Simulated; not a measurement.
# One crystal, many levels of theory: SnO2 (1T monolayer)

What gap does each level of theory give for SnO2 (1T monolayer), and in what time?

Main program and level: unnamed code; density functionals, hybrids and G0W0, plane waves, PAW.

Most raw output is cut from this account.

In doubt: masses and optical values from hybrid runs of this build are listed as unsure (step 8), which bears on the screening that GW takes from such a start.

### 1. Set-up

The cell holds 3 atoms: 1 Sn and 2 O. Its edges and angles: a = 3.191 Å, b = 3.191 Å, c = 27.200 Å, α = 90.0°, β = 90.0°, γ = 120.0°. Vacuum lies along c.

The structure was relaxed with PBEsol. The runs that relaxed it are not among those shown. The Coulomb interaction is cut off across the vacuum.

The logs state that the PAW files were generated under PBE.

### 2. PBEsol on the 9×9×1 mesh

Levels along a band path and on the mesh show where this functional puts the band edges.

This step: DFT, PBEsol, plane waves, PAW; PAW set soft_1.

File input.yaml:

```yaml
crystal:
  lattice:
    - [3.1913106965, 0.0, 0.0]
    - [-1.5956553482, 2.7637561345, 0.0]
    - [0.0, 0.0, 27.2]
  atoms:
    - { symbol: Sn, position: [0.0, 0.0, 0.5] }
    - { symbol: O, position: [0.3333333333, 0.6666666667, 0.5369635201] }
    - { symbol: O, position: [0.6666666667, 0.3333333333, 0.4630364799] }
  periodic: [true, true, false]
kpoints:
  mp_grid: { grid: [9, 9, 1] }
  band_path:
    path:
      - [0, 0, 0]
      - [0.5, 0, 0]
      - [0.3333333333333, 0.3333333333333, 0]
      - [0, 0, 0]
    npoints: 10
hamiltonian:
  xc: pbesol
  pseudopotentials: { kind: paw, paw: { folder: soft_1 }, xc_functional: pbe }
scf:
  occupations: { method: fermi_dirac, width: 0.02 }
  n_extra_bands: 5
output:
  eigenvalues: true
  write_density: true
  write_potential: true
  elf: true
  volumetric_format: npy
```

The run is started by

```bash
> dft run input.yaml --threads 4 --pin off --max-ram 17510MiB --backend cpu --events-out ev --progress --plain --runs-dir out
```

Run time: 2.4 s. Hardware: 4 threads of Arm Neoverse V1, shared host; peak memory 0.56 GiB.

This step gave:

* filled bands: 13
* gap: 2.796 eV
* valence top at: k = (0.233, 0.233, 0.000)
* conduction bottom at: Γ
* least direct gap: 3.397 eV
* cell height: 27.2 Å
* thickness between outer atoms: 2.011 Å
* ionisation potential (top face): 8.399 eV
* electron affinity (top face): 5.604 eV

Over mesh and path the gap is 2.796 eV, from k = (0.233, 0.233, 0.000) to k = Γ. The least direct gap found is 3.397 eV, at k = (0.050, 0.000, 0.000). On the 9×9×1 mesh alone the same run gives 2.803 eV, so that mesh misses an edge of PBEsol: 2.803 − 2.796 = +0.007 eV. The program's warnings for this run: xc potential rough in thin density.

### 3. PBEsol+SOC on the 9×9×1 mesh

This run has two-component orbitals with spin-orbit coupling.

This step: DFT, PBEsol with spin-orbit coupling, plane waves, PAW; PAW set soft_1.

input.yaml, the sections that differ from step 2:

```yaml
hamiltonian:
  xc: pbesol
  pseudopotentials: { kind: paw_fr, paw: { folder: soft_1 }, xc_functional: pbe }
scf:
  occupations: { method: fixed }
  n_extra_bands: 10
magnetization:
  noncollinear: true
  spin_orbit: true
output:
  eigenvalues: true
# crystal, kpoints: as in step 2
```

The job ended after 20 s (4 threads; peak memory 0.95 GiB).

This step gave:

```yaml
filled_bands: 26
gap: 2.800 eV
valence_top_at: k = (0.233, 0.233, 0.000)
conduction_bottom_at: Γ
least_direct_gap: 3.400 eV
cell_height: 27.2 Å
thickness_between_outer_atoms: 2.011 Å
ionisation_potential_top_face: 8.399 eV
electron_affinity_top_face: 5.600 eV
```

Over mesh and path the gap is 2.800 eV, from k = (0.233, 0.233, 0.000) to k = Γ. The least direct gap found is 3.400 eV, at k = (0.050, 0.000, 0.000). On the 9×9×1 mesh alone the same run gives 2.807 eV, so that mesh misses an edge of PBEsol+SOC: 2.807 − 2.800 = +0.007 eV. PBEsol+SOC against PBEsol: 2.800 − 2.796 = +0.004 eV, with the same mesh, set of files (read in its fully relativistic form for the spin-orbit run) and cutoff, and both edges at the same k points.

### 4. r2SCAN on the 9×9×1 mesh

r2SCAN is a meta-GGA: it depends on the kinetic-energy density as well as on the density and its gradient.

This step: DFT, r2SCAN, plane waves, PAW; PAW set soft_1.

File input.yaml:

```yaml
crystal:
  lattice:
    - [3.1913106965, 0.0, 0.0]
    - [-1.5956553482, 2.7637561345, 0.0]
    - [0.0, 0.0, 27.2]
  atoms:
    - { symbol: Sn, position: [0.0, 0.0, 0.5] }
    - { symbol: O, position: [0.3333333333, 0.6666666667, 0.5369635201] }
    - { symbol: O, position: [0.6666666667, 0.3333333333, 0.4630364799] }
  periodic: [true, true, false]
kpoints:
  mp_grid: { grid: [9, 9, 1] }
  band_path:
    path:
      - [0.0, 0.0, 0.0]
      - [0.5, 0.0, 0.0]
      - [0.3333333333, 0.3333333333, 0.0]
      - [0.2333333333, 0.2333333333, 0.0]
      - [0.05, 0.0, 0.0]
    npoints: 1
hamiltonian:
  xc: r2scan
  pseudopotentials: { kind: paw, paw: { folder: soft_1 } }
scf:
  occupations: { method: fixed }
  n_extra_bands: 5
output:
  eigenvalues: true
  write_density: true
  write_potential: true
  elf: true
  volumetric_format: npy
```

Wall time 4.4 s (4 threads); peak memory 0.9 GiB.

Numbers from this step:

```
gap                             : 3.409 eV
valence top at                  : k = (0.233, 0.233, 0.000)
conduction bottom at            : Γ
least direct gap                : 4.001 eV
ionisation potential (top face) : 8.777 eV
electron affinity (top face)    : 5.368 eV
```

Over mesh and listed points the gap is 3.409 eV, from k = (0.233, 0.233, 0.000) to k = Γ. The least direct gap found is 4.001 eV, at k = (0.050, 0.000, 0.000). On the 9×9×1 mesh alone the same run gives 3.417 eV, so that mesh misses an edge of r2SCAN: 3.417 − 3.409 = +0.008 eV. r2SCAN against PBEsol: 3.409 − 2.796 = +0.613 eV. The runs also differ in plane-wave cutoff (420 eV and 500 eV), so how much of this comes from the functional alone is not known. The program's warnings for this run: xc potential rough in thin density.

### 5. HSE06 on the 6×6×1 mesh

HSE06 mixes in a quarter of exact exchange at short range.

This step: DFT, HSE06, plane waves, PAW; PAW set soft_1.

Changes to input.yaml since step 4:

```diff
@@ -11,3 +11,3 @@
 kpoints:
-  mp_grid: { grid: [9, 9, 1] }
+  mp_grid: { grid: [6, 6, 1] }
   band_path:
@@ -21,3 +21,3 @@
 hamiltonian:
-  xc: r2scan
+  xc: hse06
   pseudopotentials: { kind: paw, paw: { folder: soft_1 } }
@@ -26,2 +26,3 @@
   n_extra_bands: 5
+  convergence: { dr2_threshold: 1.0e-10 }
 output:
```

It took 41 s on 4 threads; peak memory 2.6 GiB; 2.5 min of CPU time.

Numbers from this step:

| Quantity | Value |
| --- | --- |
| gap | 4.416 eV |
| valence top at | k = (0.233, 0.233, 0.000) |
| conduction bottom at | Γ |
| least direct gap | 4.982 eV |
| ionisation potential (top face) | 9.599 eV |
| electron affinity (top face) | 5.182 eV |
| exact-exchange fraction | 0.25 |

Over mesh and listed points the gap is 4.416 eV, from k = (0.233, 0.233, 0.000) to k = Γ. The least direct gap found is 4.982 eV, at k = (0.050, 0.000, 0.000). On the 6×6×1 mesh alone the same run gives 4.445 eV, so that mesh misses an edge of HSE06: 4.445 − 4.416 = +0.029 eV. HSE06 against PBEsol: 4.416 − 2.796 = +1.620 eV. The runs also differ in mesh (9×9×1 and 6×6×1), so how much of this comes from the functional alone is not known. The program's warnings for this run: xc potential rough in thin density.

### 6. PBE0 on the 6×6×1 mesh

PBE0 mixes in a quarter of exact exchange at all distances.

This step: DFT, PBE0, plane waves, PAW; PAW set soft_1.

Changes to input.yaml since step 5:

```diff
@@ -21,3 +21,3 @@
 hamiltonian:
-  xc: hse06
+  xc: pbe0
   pseudopotentials: { kind: paw, paw: { folder: soft_1 } }
@@ -26,8 +26,3 @@
   n_extra_bands: 5
-  convergence: { dr2_threshold: 1.0e-10 }
 output:
   eigenvalues: true
-  write_density: true
-  write_potential: true
-  elf: true
-  volumetric_format: npy
```

Elapsed: 40 s, on 4 threads; peak memory 2.6 GiB.

Numbers from this step:

```
gap                             : 5.160 eV
valence top at                  : k = (0.233, 0.233, 0.000)
conduction bottom at            : Γ
least direct gap                : 5.724 eV
ionisation potential (top face) : 10.01 eV
electron affinity (top face)    : 4.847 eV
exact-exchange fraction         : 0.25
```

Over mesh and listed points the gap is 5.160 eV, from k = (0.233, 0.233, 0.000) to k = Γ. The least direct gap found is 5.724 eV, at k = (0.050, 0.000, 0.000). On the 6×6×1 mesh alone the same run gives 5.189 eV, so that mesh misses an edge of PBE0: 5.189 − 5.160 = +0.029 eV. PBE0 against HSE06: 5.160 − 4.416 = +0.744 eV, with the same mesh, files and cutoff, and both edges at the same k points.

### 7. G0W0@PBEsol, 6×6×1 mesh, 465 empty bands, screening to 90 eV, PAW set soft_1 files

G0W0 replaces the xc potential by a self-energy built once from the orbitals of the start. Levels are corrected in the window of bands that the input names, at points of the mesh.

This step: G0W0 on PBEsol, plane waves, PAW; PAW set soft_1.

File input.yaml:

```yaml
crystal:
  lattice:
    - [3.1913106965, 0.0, 0.0]
    - [-1.5956553482, 2.7637561345, 0.0]
    - [0.0, 0.0, 27.2]
  atoms:
    - { symbol: Sn, position: [0.0, 0.0, 0.5] }
    - { symbol: O, position: [0.3333333333, 0.6666666667, 0.5369635201] }
    - { symbol: O, position: [0.6666666667, 0.3333333333, 0.4630364799] }
  periodic: [true, true, false]
kpoints:
  mp_grid: { grid: [6, 6, 1] }
hamiltonian:
  xc: pbesol
  pseudopotentials: { kind: paw, paw: { folder: soft_1 }, xc_functional: pbe }
scf:
  occupations: { method: fixed }
  convergence: { dr2_threshold: 1.0e-10 }
gw:
  n_empty_bands: 465
  ecut_chi: 90.0
  qp_bands: [v2, c2]
  qp_kpoints: band_edges
  screening: { model: contour_deformation }
```

Wall time 2.3 min (4 threads); peak memory 2.3 GiB; 9 min of CPU time.

This step gave:

* bands summed: 478
* plane waves in the screening matrix: 505
* G0W0 gap over the corrected points: 5.229 eV
* k of the valence top: 0.1667, 0.3333, 0
* k of the conduction bottom: 0, 0, 0
* starting gap on the mesh: 2.820 eV
* Z at the valence top: 0.7471
* Z at the conduction bottom: 0.8197
* least direct G0W0 gap over the corrected points: 5.810 eV

Over all 7 irreducible mesh points the G0W0 gap is 5.229 eV, from k = (0.167, 0.333, 0.000) to k = Γ. The PBEsol gap of this run on the mesh is 2.820 eV. The two states that bound the G0W0 gap lie that far apart at the start, so the correction of the gap is 5.229 − 2.820 = +2.409 eV.

### 8. G0W0@HSE06, 6×6×1 mesh, 216 empty bands, screening to 54 eV, PAW set soft_1 files

This step: G0W0 on HSE06, plane waves, PAW; PAW set soft_1.

input.yaml, the sections that differ from step 7:

```yaml
hamiltonian:
  xc: hse06
  pseudopotentials: { kind: paw, paw: { folder: soft_1 } }
scf:
  occupations: { method: fixed }
gw:
  n_empty_bands: 216
  ecut_chi: 54.0
  qp_bands: [v2, c2]
  qp_kpoints: band_edges
  screening: { model: contour_deformation }
# crystal, kpoints: as in step 7
```

It took 2.8 min on 4 threads; peak memory 2.6 GiB.

This step gave:

* bands summed: 229
* plane waves in the screening matrix: 183
* G0W0 gap over the corrected points: 6.092 eV
* k of the valence top: 0.1667, 0.3333, 0
* k of the conduction bottom: 0, 0, 0
* starting gap on the mesh: 4.445 eV
* Z at the valence top: 0.7970
* Z at the conduction bottom: 0.8629
* least direct G0W0 gap over the corrected points: 6.590 eV

Over all 7 irreducible mesh points the G0W0 gap is 6.092 eV, from k = (0.167, 0.333, 0.000) to k = Γ. The HSE06 gap of this run on the mesh is 4.445 eV. The two states that bound the G0W0 gap lie that far apart at the start, so the correction of the gap is 6.092 − 4.445 = +1.647 eV. G0W0@HSE06 against G0W0@PBEsol with 229 bands (a further run, in the table below): 6.092 − 5.232 = +0.860 eV, with the same mesh, files and cutoffs, and both edges at the same k points.

### 9. The ladder

Each gap is the least one over the points named; times are wall times on shared hosts, not benchmarks. A G0W0 time includes the run's own self-consistent start. Runs with listed points see these and the mesh alone, so an edge that moves elsewhere is missed. Rows marked * are further runs, not shown as steps, whose inputs differ from the G0W0 step on the same start in the columns given; solver thresholds can differ too.

```tsv
level	mesh	files, cutoff	bands summed, screening	points	gap (eV)	valence top	conduction bottom	least direct gap (eV)	time
PBEsol	9×9×1	soft_1 PAW, 420 eV	-	mesh and path	2.796	(0.233, 0.233, 0.000)	Γ	3.397	2.4 s
PBEsol+SOC	9×9×1	soft_1 PAW, 420 eV	-	mesh and path	2.800	(0.233, 0.233, 0.000)	Γ	3.400	20 s
r2SCAN	9×9×1	soft_1 PAW, 500 eV	-	mesh and listed points	3.409	(0.233, 0.233, 0.000)	Γ	4.001	4.4 s
HSE06	6×6×1	soft_1 PAW, 420 eV	-	mesh and listed points	4.416	(0.233, 0.233, 0.000)	Γ	4.982	41 s
PBE0	6×6×1	soft_1 PAW, 420 eV	-	mesh and listed points	5.160	(0.233, 0.233, 0.000)	Γ	5.724	40 s
G0W0@PBEsol*	6×6×1	soft_1 PAW, 420 eV	89, 27 eV	all 7 irreducible mesh points	5.681	(0.167, 0.333, 0.000)	Γ	6.128	9.2 s
G0W0@PBEsol*	6×6×1	soft_1 PAW, 420 eV	229, 54 eV	all 7 irreducible mesh points	5.232	(0.167, 0.333, 0.000)	Γ	5.758	30 s
G0W0@PBEsol	6×6×1	soft_1 PAW, 420 eV	478, 90 eV	all 7 irreducible mesh points	5.229	(0.167, 0.333, 0.000)	Γ	5.810	2.3 min
G0W0@PBEsol*	6×6×1	soft_1 PAW, 420 eV	867, 135 eV	all 7 irreducible mesh points	5.290	(0.167, 0.333, 0.000)	Γ	5.857	9.9 min
G0W0@PBEsol*	9×9×1	soft_1 PAW, 420 eV	229, 54 eV	all 12 irreducible mesh points	5.215	(0.222, 0.222, 0.000)	Γ	5.756	1.8 min
G0W0@PBEsol*	3×3×1	soft_1 PAW, 420 eV	229, 54 eV	all 3 irreducible mesh points	5.060	(0.333, 0.333, 0.000)	Γ	5.513	7.4 s
G0W0@HSE06	6×6×1	soft_1 PAW, 420 eV	229, 54 eV	all 7 irreducible mesh points	6.092	(0.167, 0.333, 0.000)	Γ	6.590	2.8 min
```

### 10. What came out

| Property | Result |
| --- | --- |
| PBEsol, over mesh and path | 2.796 eV |
| PBEsol+SOC, over mesh and path | 2.800 eV |
| r2SCAN, over mesh and listed points | 3.409 eV |
| HSE06, over mesh and listed points | 4.416 eV |
| PBE0, over mesh and listed points | 5.160 eV |
| G0W0@PBEsol (478 bands, 6×6×1), over all 7 irreducible mesh points | 5.229 eV |
| G0W0@HSE06, over all 7 irreducible mesh points | 6.092 eV |
| known limits | finite bands, screening cutoff and k mesh; no spin-orbit coupling in G0W0; screening cutoff under 40 eV in some runs; crude mesh |

In words: The rows run from 2.796 eV (PBEsol) to 6.092 eV (G0W0@HSE06). They differ in mesh, plane-wave cutoff, bands and screening cutoff of G0W0 and the points over which the gap was sought as well as in level, so only pairs that share these are like for like. PBEsol+SOC against PBEsol: 2.800 − 2.796 = +0.004 eV, with the same mesh, set of files (read in its fully relativistic form for the spin-orbit run) and cutoff, and both edges at the same k points. PBE0 against HSE06: 5.160 − 4.416 = +0.744 eV, with the same mesh, files and cutoff, and both edges at the same k points. G0W0@HSE06 against G0W0@PBEsol with 229 bands: 6.092 − 5.232 = +0.860 eV, with the same mesh, files and cutoffs, and both edges at the same k points. G0W0@PBEsol (478 bands, 6×6×1) moves the gap of its own start on the mesh by 5.229 − 2.820 = +2.409 eV, between the same two levels. Over mesh and path, PBEsol puts the valence top at k = (0.233, 0.233, 0.000), where no G0W0 correction was computed. The G0W0 gap over the whole zone is therefore not known from this run; at its settings it can only be equal to or under the 5.229 eV found, and no correction is carried over from another point. For the start itself the gap is 2.796 eV over mesh and path and 2.820 eV on the mesh of the G0W0 run, in runs that differ in mesh (9×9×1 and 6×6×1). G0W0@HSE06 moves the gap of its own start on the mesh by 6.092 − 4.445 = +1.647 eV, between the same two levels. Over mesh and listed points, HSE06 puts the valence top at k = (0.233, 0.233, 0.000), where no G0W0 correction was computed. The G0W0 gap over the whole zone is therefore not known from this run; at its settings it can only be equal to or under the 6.092 eV found, and no correction is carried over from another point. For the start itself the gap is 4.416 eV over mesh and listed points and 4.445 eV on the mesh of the G0W0 run. What spin-orbit coupling does to the G0W0 levels was not computed, so no sum with the G0W0 gap is formed. For G0W0@PBEsol: from 89 bands and 27 eV to 867 bands and 135 eV the gap moves by 5.290 − 5.681 = −0.391 eV (rung by rung 5.681, 5.232, 5.229, 5.290 eV); bands and screening cutoff rise together, so their parts are not told apart. The gap turns back along the series (5.681, 5.232, 5.229, 5.290 eV), so no line is drawn and the limit is not known. The other G0W0 rows are shown at one basis each (229 bands), so their distance from the limit is not known here. With the 9×9×1 mesh in place of the 6×6×1 mesh and all else as in the G0W0@PBEsol row with 229 bands, the gap differs by 5.215 − 5.232 = −0.017 eV, and that of the start by 2.803 − 2.820 = −0.017 eV; an edge lies at another k point, so this need not be the shift of one pair of states. With the 3×3×1 mesh in place of the 6×6×1 mesh and all else as in the G0W0@PBEsol row with 229 bands, the gap differs by 5.060 − 5.232 = −0.172 eV, and that of the start by 2.916 − 2.820 = +0.096 eV; an edge lies at another k point, so this need not be the shift of one pair of states. The G0W0 runs are scalar-relativistic. G0W0 is shown with one set of atomic data (soft_1 PAW), so the error from the files is not known here. A screening cutoff under 40 eV is crude: G0W0@PBEsol with 89 bands at 27 eV. The 3×3×1 mesh is crude for this cell: the images of its supercell lie only 10 Å apart.

[Paths, hosts, dates, memory and timing lines, banners, echoed tables and standing remarks are left out of the program output.]

[Logs are printed without paths, hosts, clocks, repeated set-up lines and the standing remarks that a program may print on its own settings, such as how far it seeks lower states.]

[Runs of the session that timed out or met a known fault of the program may be left out.]

[Cells called generated may have been cut or substituted from an entry of the Crystallography Open Database or the Materials Project.]

[Hosts, paths, dates, database ids (printed as entryN), source tags and the programs' standing remarks are cut or masked in the printed files.]
